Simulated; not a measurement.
# Simulated STM of Co monolayer on Hf(0001), started ferromagnetic, part 5 of 5

What would an STM show on Co monolayer on Hf(0001), started ferromagnetic at several biases?

Plane-wave DFT, PBE, built-in PAW (the session's first sound run).

So far, work function, upper face (eV): step 2 (relaxation, PBE) 4.08; step 3 (images and spectra, PBE) 4.09; step 4 (another functional: hamiltonian.xc = "rpbe") 3.90; step 5 (another functional: hamiltonian.xc = "r2scan") 3.90.

**7. A changed input: basis.ecutwfc = "800 eV"**

Level of this step: plane-wave DFT, PBE, built-in PAW; Tersoff-Hamann images.

Another changed input: it repeats the earlier run that gave the images with basis.ecutwfc to 800 eV; its output block differs too.

The input, input.yaml:

```yaml
crystal:
  lattice:
    - [6.4, 0.0, 0.0]
    - [1.6, 2.7712812921, 0.0]
    - [0.0, 0.0, 26.6995584]
  atoms:
    - { symbol: Hf, position: [0.0, 0.0, 0.3183573253] }
    - { symbol: Hf, position: [0.5, 0.0, 0.3183573253] }
    - { symbol: Hf, position: [0.33333333, 0.66666667, 0.4131603914] }
    - { symbol: Hf, position: [0.83333333, 0.66666667, 0.4131603914] }
    - { symbol: Hf, position: [1.62e-08, -1.62e-08, 0.508971706] }
    - { symbol: Hf, position: [0.5000000162, -1.62e-08, 0.508971706] }
    - { symbol: Hf, position: [0.3333333629, 0.6666666371, 0.6070884256] }
    - { symbol: Hf, position: [0.8333333629, 0.6666666371, 0.6070884256] }
    - { symbol: Co, position: [3.55e-08, -3.55e-08, 0.6719077996], spin: 3.0 }
    - { symbol: Co, position: [0.5000000355, -3.55e-08, 0.6719077996], spin: 3.0 }
magnetization:
  spin_polarized: true
kpoints:
  mp_grid: { grid: [12, 24, 1] }
hamiltonian:
  xc: pbe
scf:
  occupations: { method: fermi_dirac, width: 0.05 }
  convergence: { dr2_threshold: 1.0e-09 }
  n_extra_bands: 22
efield:
  axis: 3
  dipole_correction: true
  ramp_position: 0.97
  ramp_width: 0.06
output:
  band_densities: [{ e_range: [-1.0, 0] }, { e_range: [0, 1.0] }]
  write_potential: true
  write_density: true
  volumetric_format: npy
basis:
  ecutwfc: "800 eV"
```

On the command line:

```sh
> dft run input.yaml --threads 4 --pin off --max-ram 12288MiB --backend cpu --events-out ev --progress --plain --runs-dir out
```

Numbers of over 12 decimals in the logs are rounded to 6 here.

Output:

```text
[...]
Crystal: 10 atoms, lattice volume = 473.549 Å³
Basis set: ecut = 800 eV, 24413 PW (Γ)
Bands: 143, of which v1, the nominal top of the filled ones, is band 121 counted from 1 (120 counted from 0)
Symmetry: 4 space group operations
k-points: 85 of 288 (time reversal used)
[...]
Starting moments: Σ|m| = 6 μB on 2 of 10 sites
[...]
SCF iter   1: F=—  HF=-136019.753739 eV  |F-HF|=—  |Δ(HF+E_count)|=         —  Δρ=4.23e-2 (↑3.64e-2 ↓4.23e-2)  dr2=8.05e1  dr2_m=5.72e0  M=2.947 μB ∫|m|=3.798 μB  β_m=0.59  ethr=3.12e-2  p=-0.000 e·Å  D=-1.58e-8 V/Å  ΔV_dip=0.00 eV  dr2_dipole=2.25e1  V_vac-E_F(+/−)=6.70/6.70 eV  ⟨swp⟩=4.5  Hψ=112192  notcnv=0
[...]
eigensolver tolerance schedule calibrated: the retry pair's looser diagonalisation under-reported the residual by θ = 0.06 (0.12/decade); ethr = c·dr2/N_el runs at the constant in force after the calibration composes with the one it found (an armed cap, an earlier calibration), c = 6.6e-2
[...]
SCF iter   2: F=—  HF=-136018.388206 eV  |F-HF|=—  |Δ(HF+E_count)|=    1.37e0  Δρ=2.04e-2 (↑1.95e-2 ↓2.04e-2)  dr2=3.25e1  dr2_m=1.23e0  M=2.896 μB ∫|m|=3.773 μB  β_m=0.49  ethr=2.20e-2  p=0.061 e·Å  D=2.33e-2 V/Å  ΔV_dip=-0.62 eV  dr2_dipole=1.03e1  V_vac-E_F(+/−)=5.04/5.66 eV  ⟨swp⟩=5.6  Hψ=53345  notcnv=0  defer=18
[...]
SCF iter   8: F=—  HF=-136018.588426 eV  |F-HF|=—  |Δ(HF+E_count)|=   2.46e-3  Δρ=2.57e-4 (↑1.81e-4 ↓2.57e-4)  dr2=1.34e-3  dr2_m=1.23e-4  M=2.460 μB ∫|m|=3.333 μB  β_m=0.86  ethr=4.08e-7  p=0.037 e·Å  D=1.40e-2 V/Å  ΔV_dip=-0.37 eV  dr2_dipole=3.38e-6  V_vac-E_F(+/−)=4.05/4.42 eV  ⟨swp⟩=9.0  Hψ=114721  notcnv=0  defer=347
eigensolver tolerance schedule: the retry pair's looser diagonalisation over-reported the residual by 0.12 of it (diagonalisation noise at 0.12 of the residual, at the tolerance the schedule requests for it); recorded, not acted on — ethr = c·dr2/N_el stays at c = 6.6e-2
SCF iter   9: F=—  HF=-136018.588700 eV  |F-HF|=—  |Δ(HF+E_count)|=   2.74e-4  Δρ=1.28e-4 (↑1.28e-4 ↓1.28e-4)  dr2=1.16e-3  dr2_m=3.29e-6  M=2.460 μB ∫|m|=3.328 μB  β_m=0.67  ethr=3.65e-7  p=0.031 e·Å  D=1.17e-2 V/Å  ΔV_dip=-0.31 eV  dr2_dipole=3.16e-4  V_vac-E_F(+/−)=4.10/4.41 eV  ⟨swp⟩=6.1  Hψ=75426  notcnv=6  defer=228
[...]
SCF iter  33: F=-136018.588391 eV  HF=-136018.588391 eV  |F-HF|=4.07e-10  |Δ(HF+E_count)|=  2.91e-11  Δρ=5.81e-8 (↑4.38e-8 ↓5.81e-8)  dr2=5.11e-11  dr2_m=7.10e-12  M=2.497 μB ∫|m|=3.336 μB  ethr=5.67e-12 (applied; sched 1.00e-12)  p=0.030 e·Å  D=1.15e-2 V/Å  ΔV_dip=-0.31 eV  dr2_dipole=1.97e-12  V_vac-E_F(+/−)=4.09/4.40 eV  ⟨swp⟩=2.1  Hψ=45386  notcnv=1
SCF 1 converged in 33 iterations: F = -136018.588391 eV  dr2 = 5.11e-11
[...]
the search or the solves at the SCF's close seem to have found levels that the self-consistency loop had missed (the run counts 2). By its estimate they hold under 1e-12 electrons; where the run keeps them, the occupations were computed again with them
[...]
SCF converged after 33 iterations
an eigenvalue changed by more than its tolerance at an iteration that met the thresholds in force, so the SCF went on 5 times, its first undamped step at iteration 25: the last check was not made
the last check of whether an eigenvalue changes by more than its tolerance under the output density was not made (no_room)
Magnetization: 2.4968 μB (122.2484 up, 119.7516 down)
Absolute magnetization: 3.3429 μB (∫|ρ↑−ρ↓|, with the PAW one-centre terms)
[...]
Per-site moments (μB) at R_I (Å): [(0.00134423, 1.292666), (0.00134423, 1.292666), (-0.000108725, 1.292666), (-0.000108725, 1.292666), (0.044401, 1.301652), (0.044401, 1.301652), (-0.060157, 1.044243), (-0.060157, 1.044243), (1.278385, 1.044243), (1.278385, 1.044243)]
Free energy (F): -136018.588391 eV
[...]
Internal energy: -136018.483218 eV  (E = F + TS)
E sigma→0 (E₀):  -136018.535805 eV
Entropy (-TS):   -0.105173 eV (-10.517 meV/atom)
Fermi energy:    5.988548 eV
Dipole field:    D = 0.011521 V/Å  (p = 0.030152 e·Å, saw-weighted, corrected)
Work function:   Φ+ = 4.0899 eV   Φ− = 4.3975 eV
[...]
--- Band table (eV; the first three rows and the last of 170) ---
  k-point 0 ↑: bands = [... 117 lower, 5.1614, 5.7182, 5.9229, 6.3322, 6.3981, 6.4441, 7.0820, 7.1821, ... 18 higher]
  k-point 1 ↑: bands = [... 117 lower, 5.1797, 5.7447, 5.9137, 6.3141, 6.3431, 6.4334, 7.0036, 7.0649, ... 18 higher]
  k-point 2 ↑: bands = [... 117 lower, 5.2199, 5.8053, 5.8755, 6.1891, 6.2499, 6.4144, 6.8113, 6.8328, ... 18 higher]
  k-point 84 ↓: bands = [... 117 lower, 5.3843, 5.5320, 5.5320, 6.0497, 6.0497, 6.2608, 6.2608, 6.5312, ... 18 higher]
--- Band densities, each state counted as filled ---
  window                                       electrons  max residual (eV)  cut levels
  e_range: [-1, 0]                   5.659722 + 8.378472             1.5e-5           0
  e_range: [0, 1]                    5.899306 + 7.447917             4.8e-4           0
```

The job ended after 1.8 h (4 threads of Arm Neoverse V1, shared host; peak memory 10 GiB; 6.6 h of CPU time).

Numbers from this step:

- energy at zero smearing: -136018.5358 eV
- total moment: 2.497 μB
- work function, upper face: 4.090 eV
- work function, lower face: 4.398 eV
- dipole along the normal: 0.03015 e·Å
- decay constant at -1 V: 1.154 Å⁻¹
- decay constant at +1 V: 0.9829 Å⁻¹
- step between the vacuum levels: -0.3076 eV

Tip height over the top atom over a1 and a2. Constant current at the density 5.974e-05 e/Å^3, sample bias -1 V.

Values in Å, 12 rows by 16 columns, each cell a mean:
```
3.482 3.486 3.495 3.502 3.505 3.502 3.495 3.486 3.482 3.486 3.495 3.502 3.505 3.502 3.495 3.486
3.486 3.487 3.494 3.501 3.505 3.504 3.499 3.491 3.486 3.487 3.494 3.501 3.505 3.504 3.499 3.491
3.492 3.491 3.495 3.500 3.504 3.505 3.502 3.497 3.492 3.491 3.495 3.500 3.504 3.505 3.502 3.497
3.498 3.496 3.498 3.501 3.504 3.505 3.504 3.501 3.498 3.496 3.498 3.501 3.504 3.505 3.504 3.501
3.503 3.503 3.503 3.504 3.505 3.505 3.505 3.504 3.503 3.503 3.503 3.504 3.505 3.505 3.505 3.504
3.506 3.506 3.506 3.506 3.505 3.504 3.504 3.505 3.506 3.506 3.506 3.506 3.505 3.504 3.504 3.505
3.506 3.508 3.509 3.508 3.506 3.503 3.502 3.503 3.506 3.508 3.509 3.508 3.506 3.503 3.502 3.503
3.503 3.507 3.510 3.509 3.506 3.501 3.499 3.499 3.503 3.507 3.510 3.509 3.506 3.501 3.499 3.499
3.498 3.504 3.508 3.509 3.506 3.500 3.495 3.494 3.498 3.504 3.508 3.509 3.506 3.500 3.495 3.494
3.492 3.499 3.506 3.508 3.506 3.499 3.492 3.488 3.492 3.499 3.506 3.508 3.506 3.499 3.492 3.488
3.486 3.493 3.502 3.507 3.506 3.499 3.491 3.485 3.486 3.493 3.502 3.507 3.506 3.499 3.491 3.485
3.483 3.489 3.498 3.504 3.506 3.501 3.492 3.484 3.483 3.489 3.498 3.504 3.506 3.501 3.492 3.484
```
Columns: a1 from 0 to 0.967; rows upwards: a2 from 0 to 0.967.

Tip height over the top atom over a1 and a2. Constant current at the density 5.918e-05 e/Å^3, sample bias -1 V, tip polarisation 0.4 along the up spin.

Values in Å, 12 rows by 16 columns, each cell a mean:
```
3.503 3.503 3.500 3.498 3.497 3.498 3.500 3.502 3.503 3.503 3.500 3.498 3.497 3.498 3.500 3.502
3.503 3.503 3.500 3.497 3.494 3.494 3.497 3.501 3.503 3.503 3.500 3.497 3.494 3.494 3.497 3.501
3.502 3.503 3.500 3.496 3.492 3.491 3.495 3.499 3.502 3.503 3.500 3.496 3.492 3.491 3.495 3.499
3.501 3.503 3.501 3.497 3.492 3.490 3.492 3.497 3.501 3.503 3.501 3.497 3.492 3.490 3.492 3.497
3.501 3.503 3.503 3.499 3.494 3.491 3.491 3.495 3.501 3.503 3.503 3.499 3.494 3.491 3.491 3.495
3.500 3.503 3.504 3.501 3.497 3.493 3.492 3.495 3.500 3.503 3.504 3.501 3.497 3.493 3.492 3.495
3.500 3.503 3.505 3.503 3.500 3.496 3.495 3.497 3.500 3.503 3.505 3.503 3.500 3.496 3.495 3.497
3.501 3.503 3.505 3.505 3.502 3.500 3.498 3.498 3.501 3.503 3.505 3.505 3.502 3.500 3.498 3.498
3.502 3.503 3.505 3.505 3.504 3.502 3.501 3.500 3.502 3.503 3.505 3.505 3.504 3.502 3.501 3.500
3.502 3.503 3.504 3.504 3.504 3.503 3.502 3.502 3.502 3.503 3.504 3.504 3.504 3.503 3.502 3.502
3.503 3.503 3.503 3.502 3.502 3.503 3.503 3.503 3.503 3.503 3.503 3.502 3.502 3.503 3.503 3.503
3.503 3.503 3.501 3.500 3.500 3.501 3.502 3.503 3.503 3.503 3.501 3.500 3.500 3.501 3.502 3.503
```
Columns: a1 from 0 to 0.967; rows upwards: a2 from 0 to 0.967.

Tip height over the top atom over a1 and a2. Constant current at the density 2.114e-04 e/Å^3, sample bias +1 V.

Ten even steps from '0' (3.475 Å) to '9' (3.540 Å), each cell a mean:
```
998754211234689998754211234689
998764311124578998764311124578
888764311113467888764311113467
788764310012356788764310012356
677764310001245677764310001245
566654310000134566654310000134
455544310000123455544310000123
344443210000012344443210000012
233333211000011233333211000011
122222211000011122222211000011
112222111111111112222111111111
111111111122221111111111122221
211111111222222211111111222222
321111112233333321111112233333
432110112344554432110112344554
543211112345565543211112345565
654321112346676654321112346676
765321112356777765321112356777
876432112356788876432112356788
987542112346789987542112346789
997643211246789997643211246789
998753211245789998753211245789
```
Columns: a1 from 0 to 0.967; rows upwards: a2 from 0 to 0.967.

Tip height over the top atom over a1 and a2. Constant current at the density 1.813e-04 e/Å^3, sample bias +1 V, tip polarisation 0.4 along the up spin.

Ten even steps from '_' (3.475 Å) to '@' (3.535 Å), each cell a mean:
```
@@@@%%##**==--::..::--++**%%@@@@@@%%##**==--::..::--++**%%@@
@@@@%%##**==--::....::==**##%%@@@@%%##**==--::....::==**##%%
%%@@%%##**==--::....::--++**##%%@@%%##**==--::....::--++**##
##%%%%##**++--::..__..::--++**##%%%%##**++--::..__..::--++**
**######**==--::______..::==++**######**==--::______..::==++
++******++==--::________::--==++******++==--::________::--==
==++++++++==--::________..::--==++++++++==--::________..::--
--====++====--::..________..::--====++====--::..________..::
::--====----::::..________..::::--====----::::..________..::
::::--------::::....______....::::--------::::....______....
::::::::::::::::..............::::::::::::::::..............
::::::::::::::::::::::::::::::::::::::::::::::::::::::::::::
::::::::::::::::::::::------::::::::::::::::::::::::------::
--::::::....::::::------==------::::::....::::::------==----
==----::::..::::----====++++====----::::..::::----====++++==
++==----::..::::----==++******++==----::..::::----==++******
**++==--::::::::--==++****####**++==--::::::::--==++****####
##**++==--::::::--==++**##%%%%##**++==--::::::--==++**##%%%%
%%##**++--::::::--==++**##%%%%%%##**++--::::::--==++**##%%%%
@@%%##**==--::::::--++**%%@@@@@@%%##**==--::::::--++**%%@@@@
@@@@%%**++--::::::--==**##@@@@@@@@%%**++--::::::--==**##@@@@
@@@@%%##++==::::::::==++##%%@@@@@@%%##++==::::::::==++##%%@@
```
Columns: a1 from 0 to 0.967; rows upwards: a2 from 0 to 0.967.

```csv
quantity,this run,earlier run,difference
"work function, upper face (eV)",4.090,4.091,-7.3e-4
"work function, lower face (eV)",4.398,4.398,-6.3e-4
dipole along the normal (e·Å),0.03015,0.03014,9.8e-6
total moment (μB),2.497,2.492,0.0052
decay constant at -1 V (Å⁻¹),1.154,1.146,0.0075
"corrugation at -1 V, setpoint from 3.5 Å (Å)",0.02867,0.02587,0.0028
"corrugation at -1 V, setpoint from 3.5 Å, polarised tip (Å)",0.01615,0.01534,8.2e-4
decay constant at +1 V (Å⁻¹),0.9829,0.9833,-4.4e-4
"corrugation at +1 V, setpoint from 3.5 Å (Å)",0.06510,0.06509,9.2e-6
```

Nothing in the table moves by 0.01 in its unit (for the dipole 0.5 % and 5e-5 e·Å). The run took 33 SCF cycles against 25.

**8. Outcome**

| Property | Result |
| --- | --- |
| work function | 4.09 eV |
| filled states, sample bias -0.3 V, setpoint the mean density at 3.5 Å | corrugation 0.068 Å, highest over Co |
| filled states, sample bias -1 V, setpoint the mean density at 3.5 Å | corrugation 0.026 Å, highest 1.9 Å off the nearest upper atom (Co) |
| filled states, sample bias -2 V, setpoint the mean density at 3.5 Å | corrugation 0.0091 Å, too flat to name a site |
| empty states, sample bias +0.3 V, setpoint the mean density at 3.5 Å | corrugation 0.076 Å, highest over Co |
| empty states, sample bias +1 V, setpoint the mean density at 3.5 Å | corrugation 0.065 Å, highest over Co |
| empty states, sample bias +2 V, setpoint the mean density at 3.5 Å | corrugation 0.048 Å, highest over Co |

What this shows: The bright spots lie over Co or, by bias and height, over a site between the upper atoms in the filled states and over Co in the empty states, with corrugations from 0.0091 to 0.076 Å. Between 3 and 5 Å the density falls as exp(−2κz) with κ from 0.93 to 1.18 Å⁻¹, so the current drops by a factor of 6.4 to 11 per ångström. A spin-polarised tip changes the corrugation; over all biases run the largest change is from 0.0091 to 0.022 Å. The Tersoff-Hamann model takes an s-wave tip and leaves out forces between tip and sample. The in-plane cell was held at the value typed in, not relaxed. The magnetic order is the one reached from the typed start; other orders were not compared. Spin-orbit coupling is left out, which matters for the bands of elements this heavy.

[Logs are printed without paths, hosts, clocks, repeated set-up lines and the standing remarks that a program may print on its own settings, such as how far it seeks lower states.]

[Hosts, paths, dates, database ids (printed as entryN), source tags and the programs' standing remarks are cut or masked in the printed files.]
